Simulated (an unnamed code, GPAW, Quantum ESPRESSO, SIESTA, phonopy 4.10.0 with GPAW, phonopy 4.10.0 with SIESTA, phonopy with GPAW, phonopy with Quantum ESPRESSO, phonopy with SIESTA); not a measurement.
# CsSnH3 (Pm-3m): modes at Γ in several programs, part 2 of 2

Wanted: relaxed cell and Γ modes of CsSnH3 (Pm-3m), from more than one program.

Quantum ESPRESSO 7.5; DFT LDA, plane waves, GBRV ultrasoft pseudopotentials (first level; the others are named where they enter).

So far, highest optical zone-centre mode (no LO-TO term) (cm⁻¹): step 5 (force constants by phonopy, Quantum ESPRESSO LDA (own cell)) 642.

The structure was built from a prototype and need not be the compound's stable phase.

### Step 7. Forces on displaced atoms, GPAW LDA (own cell)

Level of this step: DFT LDA, scalar-relativistic, plane waves, GPAW PAW setups (GPAW).

File forces.py:

```python
import os
import numpy as np
from ase.io import read, write
from gpaw import GPAW, PW, FermiDirac
from glob import glob
from ase.parallel import parprint, world

def calculator(label):
    return GPAW(mode=PW(650), xc='LDA', kpts={'size': (8, 8, 8), 'gamma': True}, occupations=FermiDirac(0.1),
                convergence={'forces': 1e-4, 'density': 1e-7}, maxiter=200, txt=label + '.txt')

forces = []
for name in sorted(glob('POSCAR-*')):
    atoms = read(name, format='vasp')
    atoms.calc = calculator(name.replace('POSCAR', 'disp'))
    forces.append(atoms.get_forces())
    parprint(name, 'energy', round(atoms.get_potential_energy(), 6), 'eV  largest force', round(float(abs(forces[-1]).max()), 5), 'eV/A', flush=True)
if world.rank == 0:
    np.save('forces.npy', np.array(forces))
```

File POSCAR:

```
Cs Sn H 
 1.0000000000000000
     4.3387367999999995    0.0000000000000000    0.0000000000000000
     0.0000000000000000    4.3387367999999995    0.0000000000000000
     0.0000000000000000    0.0000000000000000    4.3387367999999995
 Cs  Sn  H  
   1   1   3
Direct
  0.0000000000000000  0.0000000000000000  0.0000000000000000
  0.5000000000000000  0.5000000000000000  0.5000000000000000
  0.5000000000000000  0.5000000000000000  0.0000000000000000
  0.5000000000000000  0.0000000000000000  0.5000000000000000
  0.0000000000000000  0.5000000000000000  0.5000000000000000
```

File displace.py:

```python
import phonopy
from phonopy.interface.calculator import read_crystal_structure, write_supercells_with_displacements

cell, info = read_crystal_structure('POSCAR', interface_mode='vasp')
ph = phonopy.Phonopy(cell, supercell_matrix=[1, 1, 1], primitive_matrix='P')
ph.generate_displacements(distance=0.02)
write_supercells_with_displacements('vasp', ph.supercell, ph.supercells_with_displacements)
ph.save('phonopy_disp.yaml')
print(len(ph.supercells_with_displacements), 'displaced supercells of', len(ph.supercell), 'atoms')
```

Run with:

```sh
> python displace.py
> mpirun -n 2 gpaw python forces.py
```

The log of the run:

```text
POSCAR-001 energy -16.186057 eV  largest force 0.04607 eV/A
POSCAR-002 energy -16.186481 eV  largest force 0.08606 eV/A
POSCAR-003 energy -16.187014 eV  largest force 0.08559 eV/A
```

Worked out from the results:

```
net force left over, by displaced cell : 0, 0, 0 eV/Å
```

The largest force components lie between 0.046 and 0.086 eV/Å. The forces are taken at 650 eV, well under the cutoff of the relaxation, so they carry a larger basis error.

### Step 8. Force constants by phonopy, GPAW LDA (own cell)

File phonons.py:

```python
import numpy as np
import phonopy

ph = phonopy.load('phonopy_disp.yaml', produce_fc=False, is_nac=False)
f = np.load('forces.npy')
ph.forces = f - f.mean(axis=1, keepdims=True)
ph.produce_force_constants()
ph.symmetrize_force_constants()
ph.run_qpoints([[0, 0, 0]])
print('THz', np.round(ph.qpoints.frequencies[0], 3))
ph.set_irreps([0, 0, 0], degeneracy_tolerance=0.05)
ph.show_irreps()
```

Run with:

```sh
> python phonons.py
```

The log of the run:

```text
THz [-38.431 -38.431 -38.431   0.      0.      0.      2.765   2.765   2.765
  19.172  19.172  19.172  19.263  19.263  19.263]

-------------------------------
  Irreducible representations
-------------------------------
q-point: [0. 0. 0.]
Point group: m-3m
Point group at q-point: m-3m

Original rotation matrices:

     1         2         3         4         5         6
 --------  --------  --------  --------  --------  --------
  1  0  0  -1  0  0   0 -1  0   0  1  0  -1  0  0   1  0  0
  0  1  0   0 -1  0   1  0  0  -1  0  0   0 -1  0   0  1  0
  0  0  1   0  0 -1   0  0  1   0  0 -1   0  0  1   0  0 -1

     7         8         9        10        11        12
 --------  --------  --------  --------  --------  --------
  0  1  0   0 -1  0   1  0  0  -1  0  0   0 -1  0   0  1  0
 -1  0  0   1  0  0   0 -1  0   0  1  0  -1  0  0   1  0  0
  0  0  1   0  0 -1   0  0 -1   0  0  1   0  0 -1   0  0  1

    13        14        15        16        17        18
 --------  --------  --------  --------  --------  --------
 -1  0  0   1  0  0   0  1  0   0 -1  0   0  0  1   0  0 -1
  0  1  0   0 -1  0   1  0  0  -1  0  0   1  0  0  -1  0  0
  0  0 -1   0  0  1   0  0 -1   0  0  1   0  1  0   0 -1  0

    19        20        21        22        23        24
 --------  --------  --------  --------  --------  --------
  0  0  1   0  0 -1   0  0  1   0  0 -1   0  0  1   0  0 -1
  0 -1  0   0  1  0  -1  0  0   1  0  0   0  1  0   0 -1  0
  1  0  0  -1  0  0   0 -1  0   0  1  0  -1  0  0   1  0  0

    25        26        27        28        29        30
 --------  --------  --------  --------  --------  --------
  0  0 -1   0  0  1   0  0 -1   0  0  1   0  0 -1   0  0  1
  1  0  0  -1  0  0   0 -1  0   0  1  0  -1  0  0   1  0  0
  0 -1  0   0  1  0  -1  0  0   1  0  0   0  1  0   0 -1  0

    31        32        33        34        35        36
 --------  --------  --------  --------  --------  --------
  0  0 -1   0  0  1   0  1  0   0 -1  0   1  0  0  -1  0  0
[...]
37        38        39        40        41        42
 --------  --------  --------  --------  --------  --------
[...]
43        44        45        46        47        48
 --------  --------  --------  --------  --------  --------
[...]
Transformation matrix:

 1.000  0.000  0.000
 0.000  1.000  0.000
 0.000  0.000  1.000

Rotation matrices after transformation matrix:

     E         i        C4        S4       C4^2       sgh
 --------  --------  --------  --------  --------  --------
[...]
C4        S4       C4^2       sgh       C2        sgd
 --------  --------  --------  --------  --------  --------
[...]
C4^2       sgh       C2        sgd       C3        S6
 --------  --------  --------  --------  --------  --------
[...]
C2        sgd       C3        S6        C4        S4
 --------  --------  --------  --------  --------  --------
[...]
C3        S6        C2        sgd       C3        S6
 --------  --------  --------  --------  --------  --------
[...]
C4        S4        C3        S6        C4        S4
 --------  --------  --------  --------  --------  --------
[...]
0  1  0   0 -1  0   0  0  1   0  0 -1   0  0  1   0  0 -1
  1  0  0  -1  0  0   1  0  0  -1  0  0   0 -1  0   0  1  0

    C3        S6        C2        sgd       C3        S6
 --------  --------  --------  --------  --------  --------
  0 -1  0   0  1  0  -1  0  0   1  0  0   0 -1  0   0  1  0
  0  0  1   0  0 -1   0  0  1   0  0 -1   0  0 -1   0  0  1
 -1  0  0   1  0  0   0  1  0   0 -1  0   1  0  0  -1  0  0

    C2        sgd       C3        S6        C4        S4
 --------  --------  --------  --------  --------  --------
 -1  0  0   1  0  0   0  1  0   0 -1  0   1  0  0  -1  0  0
  0  0 -1   0  0  1   0  0 -1   0  0  1   0  0 -1   0  0  1
  0 -1  0   0  1  0  -1  0  0   1  0  0   0  1  0   0 -1  0

Character table:

  1 ( -38.431): T1u
    ( 3,   0.0) ( 3, 180.0) ( 1,   0.0) ( 1, 180.0) ( 1, 180.0) ( 1,   0.0)
    ( 1,   0.0) ( 1, 180.0) ( 1, 180.0) ( 1,   0.0) ( 1, 180.0) ( 1,   0.0)
    ( 1, 180.0) ( 1,   0.0) ( 1, 180.0) ( 1,   0.0) ( 0,   0.0) ( 0,   0.0)
    ( 1, 180.0) ( 1,   0.0) ( 0,   0.0) ( 0,   0.0) ( 1,   0.0) ( 1, 180.0)
    ( 0,   0.0) ( 0,   0.0) ( 1, 180.0) ( 1,   0.0) ( 0,   0.0) ( 0,   0.0)
    ( 1,   0.0) ( 1, 180.0) ( 0,   0.0) ( 0,   0.0) ( 1,   0.0) ( 1, 180.0)
    ( 0,   0.0) ( 0,   0.0) ( 1, 180.0) ( 1,   0.0) ( 0,   0.0) ( 0,   0.0)
    ( 1, 180.0) ( 1,   0.0) ( 0,   0.0) ( 0,   0.0) ( 1,   0.0) ( 1, 180.0)

  4 (  -0.000): T1u
    ( 3,   0.0) ( 3, 180.0) ( 1,   0.0) ( 1, 180.0) ( 1, 180.0) ( 1,   0.0)
    ( 1,   0.0) ( 1, 180.0) ( 1, 180.0) ( 1,   0.0) ( 1, 180.0) ( 1,   0.0)
    ( 1, 180.0) ( 1,   0.0) ( 1, 180.0) ( 1,   0.0) ( 0,   0.0) ( 0,   0.0)
    ( 1, 180.0) ( 1,   0.0) ( 0,   0.0) ( 0,   0.0) ( 1,   0.0) ( 1, 180.0)
    ( 0,   0.0) ( 0,   0.0) ( 1, 180.0) ( 1,   0.0) ( 0,   0.0) ( 0,   0.0)
    ( 1,   0.0) ( 1, 180.0) ( 0,   0.0) ( 0,   0.0) ( 1,   0.0) ( 1, 180.0)
    ( 0,   0.0) ( 0,   0.0) ( 1, 180.0) ( 1,   0.0) ( 0,   0.0) ( 0,   0.0)
    ( 1, 180.0) ( 1,   0.0) ( 0,   0.0) ( 0,   0.0) ( 1,   0.0) ( 1, 180.0)

  7 (   2.765): T1u
[...]
10 (  19.172): T2u
[...]
13 (  19.263): T1u
    ( 3,   0.0) ( 3, 180.0) ( 1,   0.0) ( 1, 180.0) ( 1, 180.0) ( 1,   0.0)
    ( 1,   0.0) ( 1, 180.0) ( 1, 180.0) ( 1,   0.0) ( 1, 180.0) ( 1,   0.0)
    ( 1, 180.0) ( 1,   0.0) ( 1, 180.0) ( 1,   0.0) ( 0,   0.0) ( 0,   0.0)
    ( 1, 180.0) ( 1,   0.0) ( 0,   0.0) ( 0,   0.0) ( 1,   0.0) ( 1, 180.0)
    ( 0,   0.0) ( 0,   0.0) ( 1, 180.0) ( 1,   0.0) ( 0,   0.0) ( 0,   0.0)
    ( 1,   0.0) ( 1, 180.0) ( 0,   0.0) ( 0,   0.0) ( 1,   0.0) ( 1, 180.0)
    ( 0,   0.0) ( 0,   0.0) ( 1, 180.0) ( 1,   0.0) ( 0,   0.0) ( 0,   0.0)
    ( 1, 180.0) ( 1,   0.0) ( 0,   0.0) ( 0,   0.0) ( 1,   0.0) ( 1, 180.0)
```

Numbers from this step:

* lowest optical zone-centre mode: -1282 cm⁻¹

No LO-TO term; unit eigenvectors of the mass-weighted matrix. Modes at Γ, with each element's share of the kinetic energy (negative means imaginary):

```csv
mode,frequency (cm⁻¹),symmetry,Cs %,Sn %,H %
1,-1281.9,T1u,0,0,100
2,-1281.9,T1u,0,0,100
3,-1281.9,T1u,0,0,100
4,0.0,T1u,52,47,1
5,0.0,T1u,52,47,1
6,0.0,T1u,52,47,1
7,92.2,T1u,48,52,0
8,92.2,T1u,48,52,0
9,92.2,T1u,48,52,0
10,639.5,T2u,0,0,100
11,639.5,T2u,0,0,100
12,639.5,T2u,0,0,100
13,642.5,T1u,0,1,99
14,642.5,T1u,0,1,99
15,642.5,T1u,0,1,99
```

The highest optical mode goes from 642.5 cm⁻¹ in the first level to 642.5 cm⁻¹, in a cell 1.8 % larger.

### Step 9. The two compared: Quantum ESPRESSO LDA GBRV ultrasoft 40 (own cell) and GPAW LDA 650 (own cell)

Modes are matched by rank at each shared wavevector, so modes of unlike symmetry can be paired where their order differs.

Numbers from this step:

| Property | Result |
| --- | --- |
| root-mean-square difference | 4.73 cm⁻¹ |
| largest difference | 8.92 cm⁻¹ |

Mode numbers are those of the first run; the acoustic modes at Γ are left out. Frequencies side by side, by row:

```csv
q (reciprocal lattice),mode,Quantum ESPRESSO LDA GBRV ultrasoft 40 (own cell) (cm⁻¹),GPAW LDA 650 (own cell) (cm⁻¹)
0 0 0,1,-1273,-1282
0 0 0,2,-1273,-1282
0 0 0,3,-1273,-1282
0 0 0,7,94.1,92.24
0 0 0,8,94.1,92.24
0 0 0,9,94.1,92.24
0 0 0,10,642,639.5
0 0 0,11,642,639.5
0 0 0,12,642,639.5
0 0 0,13,642.5,642.5
0 0 0,14,642.5,642.5
0 0 0,15,642.5,642.5
```

The largest difference on the solved modes is 8.9 cm⁻¹, 0.70 % of the first level's largest frequency in size, between 1273i and 1282i cm⁻¹ as paired by rank.

### Step 10. Forces on displaced atoms, SIESTA LDA DZP

Strictly confined atomic orbitals (DZP) keep the basis small; forces then carry an error of the basis and a ripple from the real-space grid.

This step: DFT LDA, numerical atomic orbitals (DZP), PseudoDojo norm-conserving pseudopotentials converted to PSML (SIESTA 5.4.2).

File forces.py:

```python
import os
import numpy as np
from ase.io import read, write
from ase.units import Rydberg
from ase.calculators.siesta import Siesta
from ase.calculators.siesta.parameters import Species
from glob import glob

def calculator(label):
    return Siesta(label='siesta', directory=label, command='mpirun -n 2 siesta < PREFIX.fdf > PREFIX.out', xc='PW92', basis_set='DZP',
                  energy_shift=0.02 * Rydberg, mesh_cutoff=800 * Rydberg, spin='non-polarized', pseudo_path=os.path.abspath('pseudo'), symlink_pseudos=True,
                  species=[Species(symbol=e, basis_set='DZP', pseudopotential=e + '.psml') for e in ['Cs', 'Sn', 'H']],
                  fdf_arguments={'kgrid.MonkhorstPack': ['8 0 0 0.0', '0 8 0 0.0', '0 0 8 0.0'], 'SCF.DM.Tolerance': 1e-6, 'MaxSCFIterations': 200, 'SCF.MustConverge': True,
                                 'ElectronicTemperature': '0.1 eV', 'SCF.Mixer.Weight': 0.2, 'SCF.Mixer.History': 8, 'Diag.ParallelOverK': True,
                                 'Grid.CellSampling': ['0.5 0.5 0.0', '0.5 0.0 0.5', '0.0 0.5 0.5']})

forces = []
for name in sorted(glob('POSCAR-*')):
    atoms = read(name, format='vasp')
    atoms.calc = calculator(name.replace('POSCAR', 'disp'))
    forces.append(atoms.get_forces())
    print(name, 'energy', round(atoms.get_potential_energy(), 6), 'eV  largest force', round(float(abs(forces[-1]).max()), 5), 'eV/A', flush=True)
np.save('forces.npy', np.array(forces))
```

File POSCAR:

```
Cs Sn H 
 1.0000000000000000
     4.3133444999999986    0.0000000000000000    0.0000000000000000
     0.0000000000000000    4.3133444999999986    0.0000000000000000
     0.0000000000000000    0.0000000000000000    4.3133444999999986
 Cs  Sn  H  
   1   1   3
Direct
  0.0000000000000000  0.0000000000000000  0.0000000000000000
  0.5000000000000000  0.5000000000000000  0.5000000000000000
  0.5000000000000000  0.5000000000000000  0.0000000000000000
  0.5000000000000000  0.0000000000000000  0.5000000000000000
  0.0000000000000000  0.5000000000000000  0.5000000000000000
```

displace.py is that of step 7.

Run with:

```sh
> python displace.py
> python forces.py
```

The log of the run:

```text
POSCAR-001 energy -2819.693873 eV  largest force 0.04901 eV/A
POSCAR-002 energy -2819.694659 eV  largest force 0.09617 eV/A
POSCAR-003 energy -2819.695053 eV  largest force 0.08914 eV/A
```

Numbers from this step:

```
net force left over, by displaced cell : 5.00e-5, 9.00e-5, 5.00e-5 eV/Å
```

The largest force components lie between 0.049 and 0.096 eV/Å.

### Step 11. Force constants by phonopy, SIESTA LDA DZP

phonons.py is that of step 8.

Run with:

```sh
> python phonons.py
```

The log of the run:

```text
THz [-39.199 -39.199 -39.199  -0.      0.      0.      2.974   2.974   2.974
  20.08   20.08   20.08   20.42   20.42   20.42 ]

-------------------------------
  Irreducible representations
-------------------------------
q-point: [0. 0. 0.]
Point group: m-3m
Point group at q-point: m-3m

Original rotation matrices:

     1         2         3         4         5         6
 --------  --------  --------  --------  --------  --------
  1  0  0  -1  0  0   0 -1  0   0  1  0  -1  0  0   1  0  0
  0  1  0   0 -1  0   1  0  0  -1  0  0   0 -1  0   0  1  0
  0  0  1   0  0 -1   0  0  1   0  0 -1   0  0  1   0  0 -1

     7         8         9        10        11        12
 --------  --------  --------  --------  --------  --------
[...]
13        14        15        16        17        18
 --------  --------  --------  --------  --------  --------
[...]
37        38        39        40        41        42
[...]
43        44        45        46        47        48
[...]
Transformation matrix:

 1.000  0.000  0.000
[...]
C2        sgd       C3        S6        C4        S4
[...]
C3        S6        C2        sgd       C3        S6
[...]
C4        S4        C3        S6        C4        S4
[...]
C3        S6        C2        sgd       C3        S6
 --------  --------  --------  --------  --------  --------
[...]
C2        sgd       C3        S6        C4        S4
 --------  --------  --------  --------  --------  --------
[...]
0  0 -1   0  0  1   0  0 -1   0  0  1   0  0 -1   0  0  1
  0 -1  0   0  1  0  -1  0  0   1  0  0   0  1  0   0 -1  0

Character table:

  1 ( -39.199): T1u
    ( 3,   0.0) ( 3, 180.0) ( 1,   0.0) ( 1, 180.0) ( 1, 180.0) ( 1,   0.0)
    ( 1,   0.0) ( 1, 180.0) ( 1, 180.0) ( 1,   0.0) ( 1, 180.0) ( 1,   0.0)
    ( 1, 180.0) ( 1,   0.0) ( 1, 180.0) ( 1,   0.0) ( 0,   0.0) ( 0,   0.0)
[...]
4 (  -0.000): T1u
[...]
7 (   2.974): T1u
[...]
10 (  20.080): T1u
[...]
13 (  20.420): T2u
[...]
( 0,   0.0) ( 0,   0.0) ( 1,   0.0) ( 1, 180.0) ( 0,   0.0) ( 0,   0.0)
    ( 1,   0.0) ( 1, 180.0) ( 0,   0.0) ( 0,   0.0) ( 1, 180.0) ( 1,   0.0)
```

Numbers from this step:

- highest optical zone-centre mode (no LO-TO term): 681.1 cm⁻¹
- lowest optical zone-centre mode: -1308 cm⁻¹

No LO-TO term; unit eigenvectors of the mass-weighted matrix. The modes at Γ (shares of kinetic energy by element, %) (negative means imaginary):

```csv
mode,frequency (cm⁻¹),symmetry,Cs %,Sn %,H %
1,-1307.5,T1u,0,0,99
2,-1307.5,T1u,0,0,99
3,-1307.5,T1u,0,0,99
4,0.0,T1u,52,47,1
5,0.0,T1u,52,47,1
6,0.0,T1u,52,47,1
7,99.2,T1u,48,52,0
8,99.2,T1u,48,52,0
9,99.2,T1u,48,52,0
10,669.8,T1u,0,1,99
11,669.8,T1u,0,1,99
12,669.8,T1u,0,1,99
13,681.1,T2u,0,0,100
14,681.1,T2u,0,0,100
15,681.1,T2u,0,0,100
```

The highest optical mode goes from 642 cm⁻¹ in the first level to 681 cm⁻¹ in the same cell.

### Step 12. The two compared: Quantum ESPRESSO LDA GBRV ultrasoft 40 (own cell) and SIESTA LDA DZP

Modes are paired by rank here, not by symmetry.

Worked out from the results:

- root-mean-square difference: 29.52 cm⁻¹
- largest difference: 38.67 cm⁻¹

Mode numbers are those of the first run; the acoustic modes at Γ are left out. Frequencies side by side, by row:

```csv
q (reciprocal lattice),mode,Quantum ESPRESSO LDA GBRV ultrasoft 40 (own cell) (cm⁻¹),SIESTA LDA DZP (cm⁻¹)
0 0 0,1,-1273,-1308
0 0 0,2,-1273,-1308
0 0 0,3,-1273,-1308
0 0 0,7,94.1,99.19
0 0 0,8,94.1,99.19
0 0 0,9,94.1,99.19
0 0 0,10,642,669.8
0 0 0,11,642,669.8
0 0 0,12,642,669.8
0 0 0,13,642.5,681.1
0 0 0,14,642.5,681.1
0 0 0,15,642.5,681.1
```

The largest difference on the solved modes is 38.7 cm⁻¹, 3.0 % of the first level's largest frequency in size, between 642 and 681 cm⁻¹ as paired by rank.

### Step 13. All levels side by side

Results are set side by side.

Optical modes at the zone centre, no LO-TO term. Levels:

```csv
level,volume (Å³/atom),highest (cm⁻¹),median (cm⁻¹),lowest optical (cm⁻¹),imaginary modes
Quantum ESPRESSO LDA GBRV ultrasoft 40 (own cell),16.05,642.5,368.1,-1273,3
GPAW LDA 650 (own cell),16.34,642.5,365.9,-1282,3
SIESTA LDA DZP,16.05,681.1,384.5,-1308,3
```

The highest mode spans 642.5 to 681.1 cm⁻¹ over the rows.

### Step 14. What came out

* space group after relaxation: Pm-3m
* highest and lowest optical mode, Quantum ESPRESSO LDA GBRV ultrasoft 40 (own cell): 642 and -1273 cm⁻¹
* highest and lowest optical mode, GPAW LDA 650 (own cell): 642 and -1282 cm⁻¹
* highest and lowest optical mode, SIESTA LDA DZP: 681 and -1308 cm⁻¹
* highest optical zone-centre mode (no LO-TO term) (first level): 642.5 cm⁻¹

**Reading.** With Quantum ESPRESSO LDA the optical modes of CsSnH3 at the zone centre run from 1273i to 642 cm⁻¹, so the structure is a saddle point at this level. In the first level's cell, SIESTA LDA DZP misses Quantum ESPRESSO LDA GBRV ultrasoft 40 by 2.3 % of its largest frequency in size (root mean square). Each in its own relaxed cell, GPAW LDA 650 misses Quantum ESPRESSO LDA GBRV ultrasoft 40 by 0.37 % of its largest frequency in size (root mean square). GPAW LDA 650 (own cell) and SIESTA LDA DZP stand 2.2 % apart by the same measure. Imaginary modes count as negative numbers here; near zero a small change of the force constants moves a frequency far, so these shares overstate differences in soft modes and another measure could rank the levels otherwise. Where modes are paired by rank, a crossing of modes can hide larger changes than these shares show. Every level has imaginary modes at the zone centre, so this structure is a saddle point. These are harmonic frequencies at zero temperature: anharmonic shifts and linewidths and thermal expansion are left out. Spin-orbit coupling is left out, which can matter for the heavy elements here. In a metal the frequencies hang on the k mesh and the smearing, most of all near Kohn anomalies. The unnamed code's run uses PAW files made for PBE under another functional. The structure is a hypothetical one, built on a prototype. The electrons are smeared by 0.1 eV in the forces, which acts like an electron temperature; in a metal or semimetal, modes can move by several per cent with it and with the k mesh.

[Host names and launcher messages were left out of these logs when they were recorded.]

[Logs are printed without paths, hosts, clocks, repeated set-up lines and the standing remarks that a program may print on its own settings, such as how far it seeks lower states.]

[Hosts, paths, dates, database ids (printed as entryN), source tags and the programs' standing remarks are cut or masked in the printed files.]
